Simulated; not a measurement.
# Random fluorite-type alloy of CaF2 and CdF2 (96 atoms) under strain, part 2 of 2

Aim: relax random fluorite-type alloy of CaF2 and CdF2 (96 atoms), then change its volume to read the bulk modulus from the stress.

Kohn-Sham DFT, r2SCAN, PAW (set soft_2), plane waves.

The cell: 28 Cd, 64 F and 4 Ca. The Brillouin zone is sampled at Γ only.

So far. Step 2 (Single point at the start): The r.m.s. force at the start is 0.88 eV/Å. Step 3 (Cell and atoms relaxed): The relaxation converged after 4 steps, with a largest force component of 0.012 eV/Å.

## 5. Volume -3 %

The relaxed cell is scaled evenly and the atoms are relaxed again; the stress at the end gives one point of P(V).

The input, input.yaml:

```yaml
crystal:
  lattice:
    - [10.68384, -0.00163, 0.00023]
    - [-0.00163, 10.68357, 0.00151]
    - [0.00023, 0.00151, 10.68295]
  atoms:
    [... the 96 atom lines of step 4 ...]
kpoints:
  mp_grid: { grid: [1, 1, 1] }
hamiltonian:
  xc: r2scan
scf:
  occupations: { method: fermi_dirac, width: 0.025 }
output:
  forces: true
  eigenvalues: true
  stress: true
relax:
  f_tol: 0.05
  max_steps: 70
```

Run with:

```sh
$ dft run input.yaml --threads 4 --pin off --max-ram 8192MiB --backend cpu --events-out ev --progress --plain --runs-dir out
```

Numbers of over 12 decimals in the logs are rounded to 6 here.

The program printed:

```text
Warning: output.stress: scf.convergence.dr2_threshold = 1e-7 eV (the SCF's general default) is looser than the 9.6e-9 eV advised for a printed stress (1e-10 eV for each atom of the cell: 96). What an SCF threshold leaves in a stress goes as its square root, and in the free energy as the threshold itself, and one threshold admits the most on a small cell: [...]
[...]
Crystal: 96 atoms, lattice volume = 1219.368 Å³
Basis set: ecut = 500 eV, 31103 PW (Γ), exchange–correlation on 320×320×320 points (64 copies of the dense FFT grid, shifted against one another)
Bands: 629, of which v1, the nominal top of the filled ones, is band 524 counted from 1 (523 counted from 0)
Symmetry: 1 space group operations
[...]
k-points: 1
[...]
SCF iter   1: F=—  HF=-290693.128187 eV  |F-HF|=—  |Δ(HF+E_count)|=         —  Δρ=1.12e-2  dr2=1.21e0  dr2_τ=2.53e0  ethr=1.77e-3  ⟨swp⟩=6.0  Hψ=2287  notcnv=0  defer=54
[...]
SCF iter   5: F=—  HF=-290694.280791 eV  |F-HF|=—  |Δ(HF+E_count)|=   2.84e-4  Δρ=5.96e-5  dr2=3.70e-5  dr2_τ=4.96e-6  ethr=3.87e-8  ⟨swp⟩=2.0  Hψ=1055  notcnv=0  defer=98
SCF iter   6: F=-290694.280810 eV  HF=-290694.280811 eV  |F-HF|=4.10e-7  |Δ(HF+E_count)|=   1.95e-5  Δρ=1.78e-5  dr2=3.48e-6  dr2_τ=2.90e-7  ethr=3.53e-9  ⟨swp⟩=10.0  Hψ=2891  notcnv=0
SCF 1 converged in 6 iterations: F = -290694.280810 eV  dr2 = 3.48e-6
[...]
relax step   1: F+E_penalty+E_count = -290694.28081039 eV  Δ(F+E_penalty+E_count) = +0.000e0 eV  max|allowed force component| = 2.123e-2 eV/Å  Δτ_max = 0.0000 Å  (6 SCF iters, dr2 threshold 6.25e-5 eV, accepted)
[...]
SCF iter   4: F=-290694.280812 eV  HF=-290694.280812 eV  |F-HF|=2.27e-9  |Δ(HF+E_count)|=   1.42e-7  Δρ=1.03e-6  dr2=1.18e-8  dr2_τ=1.67e-9  ethr=9.54e-12  ⟨swp⟩=3.0  Hψ=2288  notcnv=0
SCF 2 converged in 4 iterations: F = -290694.280812 eV  dr2 = 1.18e-8
relax step   2: F+E_penalty+E_count = -290694.28081171 eV  Δ(F+E_penalty+E_count) = -1.319e-6 eV  max|allowed force component| = 2.108e-2 eV/Å  Δτ_max = 0.0000 Å  (4 SCF iters, accepted)
[...]
SCF iter   2: F=-290694.280812 eV  HF=-290694.280812 eV  |F-HF|=9.31e-10  |Δ(HF+E_count)|=  3.49e-10  Δρ=4.06e-7  dr2=3.52e-9  dr2_τ=1.89e-10  ethr=1.13e-12  ⟨swp⟩=3.0  Hψ=1158  notcnv=0
SCF 3 converged in 2 iterations: F = -290694.280812 eV  dr2 = 3.52e-9
SCF converged after 2 iterations
Free energy (F): -290694.280812 eV
[...]
Internal energy: -290694.280812 eV  (E = F + TS)
E sigma→0 (E₀):  -290694.280812 eV
Fermi energy:    8.085680 eV
[...]
Σ components = -290694.280812   (vs F -290694.280812, Δ=0.00e0)
--- Forces (eV/Å), atoms counted from 1 ---
  atom   1  Cd     0.00349637    -0.00180995     0.00038281
  atom   2  F      0.01302205    -0.01525935     0.01263136
  atom   3  F      0.01046752     0.00864239     0.01090726
  atom   4  Cd    -0.00037854    -0.00024372    -0.00093231
[...]
atom  96  F      0.00052193    -0.00037594     0.00045982
  max |Σ_I F_I| component: 4.58e-4 eV/Å
--- Stress (GPa, compression-positive) ---
        3.580450       0.005976      -0.000749
        0.005976       3.583275      -0.008279
       -0.000749      -0.008279       3.593774
  P = ⅓ Tr σ = 3.5858 GPa (35.858 kbar)
--- Band table (eV) ---
[...]
--- Relaxed structure (2 steps of the walk, 2 accepted, 0 SCFs on fresh bases) ---
  F+E_penalty+E_count = -290694.28081171 eV   max|allowed force component| = 2.108e-2 eV/Å
  atoms:
    - { symbol: Cd, position: [0.999000, 0.99901, 0.999210] }
    - { symbol: F, position: [0.124200, 0.124380, 0.124340] }
    - { symbol: F, position: [0.37453, 0.37344, 0.37414] }
    - { symbol: Cd, position: [0.999350, 0.249000, 0.249590] }
[...]
- { symbol: F, position: [0.624680, 0.62352, 0.874600] }
```

The job ended after 2.3 min (4 threads of Arm Neoverse V1, shared host; peak memory 3.9 GiB).

The program notes that the SCF threshold is loose for the stress.

The relaxation converged after 2 steps, 2.0e-6 eV below its start, with a largest force component of 0.021 eV/Å.

Volume -3 %: the energy stands 0.405 eV above that of the reference, at a pressure of 3.59 GPa.

## 6. Volume +3 %

The relaxed cell is scaled to another volume.

Input and log are left out; they have the form of those shown for this kind of step.

The job ended after 2.4 min (4 threads of Arm Neoverse V1, shared host; peak memory 4 GiB).

The relaxation converged after 2 steps, 3.0e-6 eV below its start, with a largest force component of 0.018 eV/Å.

Volume +3 %: the energy stands 0.370 eV above that of the reference, at a pressure of -3.03 GPa.

## 7. Volume -6 %

The relaxed cell is scaled to another volume.

Input and log are left out; they have the form of those shown for this kind of step.

Run time: 2.2 min. Hardware: 4 threads of Arm Neoverse V1, shared host; peak memory 3.9 GiB; 8.5 min of CPU time.

The relaxation converged after 2 steps, 1.0e-6 eV below its start, with a largest force component of 0.045 eV/Å.

Volume -6 %: the energy stands 1.74 eV above that of the reference, at a pressure of 7.86 GPa.

## 8. Volume +6 %

The relaxed cell is scaled to another volume.

Input and log are left out; they have the form of those shown for this kind of step.

Wall time 2.6 min (4 threads of Arm Neoverse V1, shared host); peak memory 4.2 GiB.

The relaxation converged after 2 steps, 4.0e-6 eV below its start, with a largest force component of 0.032 eV/Å.

Volume +6 %: the energy stands 1.39 eV above that of the reference, at a pressure of -5.57 GPa.

## 9. Volume -10 %

The relaxed cell is scaled to another volume.

input.yaml, the sections that differ from step 5:

```yaml
crystal:
  lattice:
    - [10.4204, -0.00159, 0.00022]
    - [-0.00159, 10.42013, 0.00148]
    - [0.00022, 0.00148, 10.41953]
  atoms:
    [... the 96 atom lines of step 4 ...]
# kpoints, hamiltonian, scf, output, relax: as in step 5
```

The program printed:

```text
[...]
Crystal: 96 atoms, lattice volume = 1131.373 Å³
Basis set: ecut = 500 eV, 28571 PW (Γ), exchange–correlation on 320×320×320 points (64 copies of the dense FFT grid, shifted against one another)
Bands: 629, of which v1, the nominal top of the filled ones, is band 524 counted from 1 (523 counted from 0)
Symmetry: 1 space group operations
[...]
k-points: 1
[...]
SCF iter   1: F=—  HF=-290688.017335 eV  |F-HF|=—  |Δ(HF+E_count)|=         —  Δρ=1.17e-2  dr2=1.14e0  dr2_τ=2.81e0  ethr=1.77e-3  ⟨swp⟩=6.0  Hψ=2291  notcnv=0  defer=53
[...]
SCF iter   5: F=—  HF=-290689.414836 eV  |F-HF|=—  |Δ(HF+E_count)|=   2.20e-4  Δρ=6.37e-5  dr2=3.56e-5  dr2_τ=5.13e-6  ethr=3.08e-8  ⟨swp⟩=2.0  Hψ=1055  notcnv=0  defer=98
SCF iter   6: F=-290689.414859 eV  HF=-290689.414859 eV  |F-HF|=8.21e-8  |Δ(HF+E_count)|=   2.31e-5  Δρ=1.84e-5  dr2=3.22e-6  dr2_τ=2.97e-7  ethr=3.40e-9  ⟨swp⟩=9.0  Hψ=2766  notcnv=0
SCF 1 converged in 6 iterations: F = -290689.414859 eV  dr2 = 3.22e-6
[...]
relax step   1: F+E_penalty+E_count = -290689.41485873 eV  Δ(F+E_penalty+E_count) = +0.000e0 eV  max|allowed force component| = 8.631e-2 eV/Å  Δτ_max = 0.0000 Å  (6 SCF iters, dr2 threshold 6.25e-5 eV, accepted)
[...]
SCF iter   1: F=—  HF=-290689.401667 eV  |F-HF|=—  |Δ(HF+E_count)|=         —  Δρ=1.20e-3  dr2=9.22e-3  dr2_τ=1.52e-1  ethr=8.77e-7  ⟨swp⟩=2.0  Hψ=1563  notcnv=0  defer=98
[...]
SCF iter   6: F=—  HF=-290689.424958 eV  |F-HF|=—  |Δ(HF+E_count)|=   4.37e-9  Δρ=4.93e-6  dr2=2.61e-7  dr2_τ=1.86e-8  ethr=1.13e-10  ⟨swp⟩=2.0  Hψ=932  notcnv=0  defer=98
SCF iter   7: F=-290689.424959 eV  HF=-290689.424959 eV  |F-HF|=1.88e-8  |Δ(HF+E_count)|=   3.00e-8  Δρ=2.04e-6  dr2=3.06e-8  dr2_τ=3.05e-9  ethr=9.54e-12  ⟨swp⟩=8.0  Hψ=2566  notcnv=0
SCF 2 converged in 7 iterations: F = -290689.424959 eV  dr2 = 3.06e-8
relax step   2: F+E_penalty+E_count = -290689.42495851 eV  Δ(F+E_penalty+E_count) = -1.010e-2 eV  max|allowed force component| = 1.028e-2 eV/Å  Δτ_max = 0.0091 Å  (7 SCF iters, accepted)
[...]
SCF iter   2: F=-290689.424959 eV  HF=-290689.424959 eV  |F-HF|=1.16e-10  |Δ(HF+E_count)|=   4.77e-9  Δρ=4.99e-7  dr2=4.57e-9  dr2_τ=4.62e-10  ethr=2.91e-12  ⟨swp⟩=3.0  Hψ=1335  notcnv=0
SCF 3 converged in 2 iterations: F = -290689.424959 eV  dr2 = 4.57e-9
SCF converged after 2 iterations
Free energy (F): -290689.424959 eV
[...]
Internal energy: -290689.424959 eV  (E = F + TS)
E sigma→0 (E₀):  -290689.424959 eV
Fermi energy:    9.430222 eV
[...]
Σ components = -290689.424959   (vs F -290689.424959, Δ=0.00e0)
--- Forces (eV/Å), atoms counted from 1 ---
  atom   1  Cd     0.00629056    -0.00181652     0.00317540
  atom   2  F     -0.00230639    -0.00498640    -0.00734163
  atom   3  F      0.00379994    -0.00637297     0.00088298
  atom   4  Cd    -0.00057206    -0.00236977    -0.00169484
[...]
atom  96  F      0.00288360    -0.00435469    -0.00186973
  max |Σ_I F_I| component: 4.01e-3 eV/Å
--- Stress (GPa, compression-positive) ---
       14.812568       0.003700      -0.001177
        0.003700      14.815902      -0.010491
       -0.001177      -0.010491      14.828556
  P = ⅓ Tr σ = 14.8190 GPa (148.190 kbar)
--- Band table (eV) ---
[...]
--- Relaxed structure (2 steps of the walk, 2 accepted, 0 SCFs on fresh bases) ---
  F+E_penalty+E_count = -290689.42495851 eV   max|allowed force component| = 1.028e-2 eV/Å
  atoms:
    - { symbol: Cd, position: [0.999370, 0.998845, 0.999387] }
    - { symbol: F, position: [0.124690, 0.123804, 0.124775] }
    - { symbol: F, position: [0.374836, 0.373785, 0.374577] }
    - { symbol: Cd, position: [0.999557, 0.248827, 0.249607] }
[...]
- { symbol: F, position: [0.624667, 0.623618, 0.874576] }
```

The job ended after 2.5 min (4 threads; peak memory 3.8 GiB; 9.7 min of CPU time).

The relaxation converged after 2 steps, 0.0101 eV below its start, with a largest force component of 0.010 eV/Å.

Volume -10 %: the energy stands 5.26 eV above that of the reference, at a pressure of 14.8 GPa.

## 10. Pressure against volume

Atoms are relaxed at each volume, in the scaled cell.

```
volume change (%)  volume (Å³/atom)  energy change (meV/atom)  pressure (GPa)  largest move on relaxing (Å)  bonds  gap (eV)
              -10            11.785                     54.80           14.82                          0.01    256                4.46
               -6            12.309                     18.13            7.86                          0.00    256                4.30
               -3            12.702                      4.22            3.59                          0.00    256                4.18
               +0            13.095                      0.00           -0.01                             -    256                4.06
               +3            13.487                      3.85           -3.03                          0.00    256                3.94
               +6            13.880                     14.47           -5.57                          0.00    256                3.83
```

## 11. Findings

The bulk modulus, from the slope of pressure against ln V over the three points nearest the relaxed volume, is 110 GPa; a quadratic over all points gives a pressure derivative of about 5.1. The gap goes from 4.46 eV at the smallest volume to 3.83 eV at the largest, -3.8 eV per unit of ln V by a straight line, on the run's k-points.

**Limits.** Strains are finite and relaxations stop at the force tolerance of the input, which can leave moduli too stiff; they are those of a static cell at zero temperature. Volumes are changed with the cell's shape held, so in an anisotropic solid the modulus lies over the one under free hydrostatic load. The program notes that the SCF threshold of the relaxations is loose for the stress. The host structure and its lattice constant were typed by rule, without a check against the phase diagram.

The DFT runs together took 18 min of wall time.

[Logs are printed without paths, hosts, clocks, repeated set-up lines and the standing remarks that a program may print on its own settings, such as how far it seeks lower states.]

[Hosts, paths, dates, database ids (printed as entryN), source tags and the programs' standing remarks are cut or masked in the printed files.]
